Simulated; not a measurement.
# Zr(0001) / 1 layer Mg(0001) / Zr(0001): conductance against the length of the lead, part 2 of 2

Aim: how far does the length of the lead move the conductance of Zr(0001) / 1 layer Mg(0001) / Zr(0001), and what does each rung cost?

unnamed code; plane-wave DFT, PBE, PAW files; ballistic transport by layer matching (Landauer), zero bias.

So far, transmission per spin nearest the Fermi level: step 2 (rung 3) 0.139; step 3 (rung 4) 0.136. Also lead conductance per cell (G₀): step 2 0.702.

### Step 4. Rung 5

This rung of a ladder sets the length of the lead to 17 layers.

System of this step: Zr(0001) / 1 layer Mg(0001) / Zr(0001). The cell holds 18 atoms: 17 Zr and 1 Mg. Its edges and angles: a = 3.232 Å, b = 3.232 Å, c = 46.318 Å, α = 90.0°, β = 90.0°, γ = 120.0°. It derives from Zr and Mg. Regions: lead, 17 atoms (17 Zr); films, 1 atom (1 Mg). The structure is stacked along c, and the current runs across the ab planes.

input.yaml

```yaml
crystal:
  lattice:
    - [3.232, 0.0, 0.0]
    - [-1.616, 2.798994105, 0.0]
    - [0.0, 0.0, 46.3181506587]
  atoms:
    - { symbol: Zr, position: [0.3333333333, 0.6666666667, 0.027780686] }
    - { symbol: Zr, position: [0.6666666667, 0.3333333333, 0.083342058] }
    - { symbol: Zr, position: [0.3333333333, 0.6666666667, 0.13890343] }
    - { symbol: Zr, position: [0.6666666667, 0.3333333333, 0.1944648021] }
    - { symbol: Zr, position: [0.3333333333, 0.6666666667, 0.2500261741] }
    - { symbol: Zr, position: [0.6666666667, 0.3333333333, 0.3055875461] }
    - { symbol: Zr, position: [0.3333333333, 0.6666666667, 0.3611489181] }
    - { symbol: Zr, position: [0.6666666667, 0.3333333333, 0.4167102901] }
    - { symbol: Mg, position: [0.3333333333, 0.6666666667, 0.472219314] }
    - { symbol: Zr, position: [0.6666666667, 0.3333333333, 0.5277283378] }
    - { symbol: Zr, position: [0.3333333333, 0.6666666667, 0.5832897099] }
    - { symbol: Zr, position: [0.6666666667, 0.3333333333, 0.6388510819] }
    - { symbol: Zr, position: [0.3333333333, 0.6666666667, 0.6944124539] }
    - { symbol: Zr, position: [0.6666666667, 0.3333333333, 0.7499738259] }
    - { symbol: Zr, position: [0.3333333333, 0.6666666667, 0.8055351979] }
    - { symbol: Zr, position: [0.6666666667, 0.3333333333, 0.86109657] }
    - { symbol: Zr, position: [0.3333333333, 0.6666666667, 0.916657942] }
    - { symbol: Zr, position: [0.6666666667, 0.3333333333, 0.972219314] }
kpoints:
  mp_grid: { grid: [11, 11, 1] }
hamiltonian:
  xc: pbe
scf:
  occupations: { method: fermi_dirac, width: 0.1 }
output:
  transmission:
    leads: [[0, 2]]
    kmesh: [18, 18]
    e_range: [-0.27, 0.27]
    de: 0.036
```

On the command line:

```sh
$ dft run input.yaml --threads 4 --pin off --max-ram 8192MiB --backend cpu --events-out ev --progress --plain --runs-dir out
```

Numbers of over 12 decimals in the logs are rounded to 6 here.

What it wrote:

```text
[...]
Crystal: 18 atoms, lattice volume = 419.010 Å³
Basis set: ecut = 420 eV, 8351 PW (Γ)
Bands: 129, of which v1, the nominal top of the filled ones, is band 107 counted from 1 (106 counted from 0)
Symmetry: 12 space group operations
[...]
k-points: 16 of 121 (time reversal used)
[...]
--- Transmission ---
  basis      : 85 plane waves across, 76 finite elements along
  points     : 37, standing for a mesh of 18 x 18
[...]
filled         : 44.4 meV under the level at which it is neutral
    channels       : 7.530864e-1 a spin
[...]
slowest decay  : 0.0503 /Å at (0.2222, 0.1667)
  junction   : crystal 0 to crystal 0, -0.70 to 40.47 Å
    transmission   : 1.751344e-1 a spin
[...]
resistance     : 5.3457e-3 Ω µm² beyond half of each lead's own
[key lines of the parts left out:]
SCF converged after 9 iterations
Free energy (F): -73049.041249 eV
Fermi energy:    13.479006 eV
```

It took 1.8 min on 4 threads of Arm Neoverse V2, shared host; peak memory 1.6 GiB; 5.1 min of CPU time.

This step gave:

* free energy: -73049.0412 eV
* energy at zero smearing: -73048.7167 eV
* Fermi energy: 13.48 eV
* step of the lead's potential: 1 meV
* ballistic conductance of the lead: 6.02e14 S/m²
* estimated errors of the lead's conductance: 0.7, 18.5, 12.4 % (band edges, k-mesh, distance from neutral)
* lead conductance per cell: 0.7025 G₀
* conductance of the junction: 1.43e14 S/m²
* junction conductance per cell: 0.1666 G₀
* estimated errors of the junction's conductance: 0.3, 5.2, 10.7, 1.4, 27.6 % (energy step, band edges, k-mesh, leads' steps, distance from neutral)
* area resistance that the stack adds (contact term taken off, spin by spin): 5.346 fΩ m²

Per spin. Transmission, zone mean against energy, zero at the Fermi level:

| energy (eV) | transmission, zone mean |
| --- | --- |
| -0.270 | 0.0628 |
| -0.234 | 0.0562 |
| -0.198 | 0.107 |
| -0.162 | 0.108 |
| -0.126 | 0.122 |
| -0.090 | 0.119 |
| -0.054 | 0.126 |
| -0.018 | 0.137 |
| 0.018 | 0.175 |
| 0.054 | 0.231 |
| 0.090 | 0.258 |
| 0.126 | 0.316 |
| 0.162 | 0.362 |
| 0.198 | 0.402 |
| 0.234 | 0.421 |
| 0.270 | 0.520 |

The conductance of the junction is 1.4e14 S/m², 0.88 % over the 1.4e14 S/m² of the last finished run, within the error estimates, leads' steps apart, of 29 and 28 %.

### Step 5. All levels side by side

Times are for 4 threads of Arm Neoverse V2, shared host. The runs compared:

```csv
no.,rung (layers),conductance of the junction (S/m²),"area resistance that the stack adds (contact term taken off, spin by spin) (fΩ m²)",time,memory (GiB)
1,9,1.42e14,5.356,63 s,0.88
2,13,1.41e14,5.410,82 s,1.1
3,17,1.43e14,5.346,1.8 min,1.6
```

The runs together. The transmission, zone mean by energy, zero at the Fermi level:

| energy (eV) | 9 | 13 | 17 |
| --- | --- | --- | --- |
| -0.270 | 0.0628 | 0.0629 | 0.0628 |
| -0.234 | 0.0560 | 0.0565 | 0.0562 |
| -0.198 | 0.107 | 0.106 | 0.107 |
| -0.162 | 0.109 | 0.108 | 0.108 |
| -0.126 | 0.122 | 0.120 | 0.122 |
| -0.090 | 0.120 | 0.119 | 0.119 |
| -0.054 | 0.125 | 0.125 | 0.126 |
| -0.018 | 0.139 | 0.136 | 0.137 |
| 0.018 | 0.167 | 0.174 | 0.175 |
| 0.054 | 0.232 | 0.230 | 0.231 |
| 0.090 | 0.258 | 0.258 | 0.258 |
| 0.126 | 0.317 | 0.316 | 0.316 |
| 0.162 | 0.363 | 0.362 | 0.362 |
| 0.198 | 0.402 | 0.401 | 0.402 |
| 0.234 | 0.420 | 0.420 | 0.421 |
| 0.270 | 0.519 | 0.518 | 0.520 |

### Step 6. Outcome

```json
{
  "conductance, length of the lead 9": "0.1423×10¹⁵ S/m²",
  "conductance, length of the lead 13": "0.1414×10¹⁵ S/m²",
  "conductance, length of the lead 17": "0.1427×10¹⁵ S/m²"
}
```

Over the ladder the conductance spans 0.88 %. Distance from the last rung (17, 1.8 min): 9: 0.27 % in 63 s; 13: 0.88 % in 82 s. From 9 on, every rung lies within 2 % of the last, at 57 % of its time. The area resistance, a difference of two terms and so more sensitive, spans 5.35 to 5.41 fΩ m² over the rungs at advised settings. The last rung is a reference, not a proven limit, and errors from the settings that all rungs share don't show in this ladder. A lead's potential steps by up to 35 meV from period to period, which the log calls too much, so longer leads could move the result. The program's error estimate for the conductance, leads' steps apart, is near 29 %. The program's estimate of the error from the leads' steps alone runs to 54 %. Mg(0001) is stretched by 0.71 % in plane to fit Zr(0001).

[Logs are printed without paths, hosts, clocks, repeated set-up lines and the standing remarks that a program may print on its own settings, such as how far it seeks lower states.]

[Hosts, paths, dates, database ids (printed as entryN), source tags and the programs' standing remarks are cut or masked in the printed files.]
